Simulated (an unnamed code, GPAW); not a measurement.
# Polarising 1T-HfS2 under arsenene, AB with a field along the normal

The dipole of the cell at several fields, atoms fixed. What does the strongest field give, and what length does the slope stand for?

**Method.** GPAW 26.7.0, plane waves (400 eV), PAW setups, PBE, 9×9 mesh, a dipole layer in the vacuum; geometry relaxed without an applied field with the unnamed code. The cell's area is 11.21 Å², and e/ε0 = 180.95 V Å.

What came out, but for one run:

```
field (V/Å)  dipole (e Å)
       −0.2       −0.1127
       −0.1       −0.0561
      −0.05       −0.0277
       0.05        0.0294
        0.1        0.0581
        0.2        0.1157
        0.3             ?
```

Q: What is the dipole at 0.3 V/Å?

**Working.** A line through the 6 points has the slope α = 0.571 e Å per V/Å and the intercept p₀ = 0.0011 e Å (r.m.s. residual 2.8e−04). At 0.3 V/Å it gives p = 0.0011 + 0.571 × 0.3 = 0.1724 e Å; the run gives 0.1737 e Å, so the response stays linear to 0.8 % of the induced part. Dividing by ε0 and the area: α/(ε0 A) = 0.571 × 180.95 / 11.21 = 9.22 Å, against 7.37 Å between the outer nuclei.

**Limits.** This is the electronic response alone; ions that move would add to it in polar layers. No run was spin-polarised, so magnetic states weren't tested. Spin-orbit coupling is left out, which matters for the heavier atoms here.

Wall times in the study that this comes from, which may hold more runs than are used here (HfAs2S2, 5 atoms), on shared hosts:

| program | run | level | k-mesh | cutoff | hardware | runs | wall time |
| --- | --- | --- | --- | --- | --- | --- | --- |
| unnamed code | cell relaxation | PBE+D3(BJ) | 9×9×1 | 420 eV | 4 threads of Intel Xeon Platinum 8488C (Sapphire Rapids) | 1 | 34 s |

[Logs are printed without paths, hosts, clocks, repeated set-up lines and the standing remarks that a program may print on its own settings, such as how far it seeks lower states.]
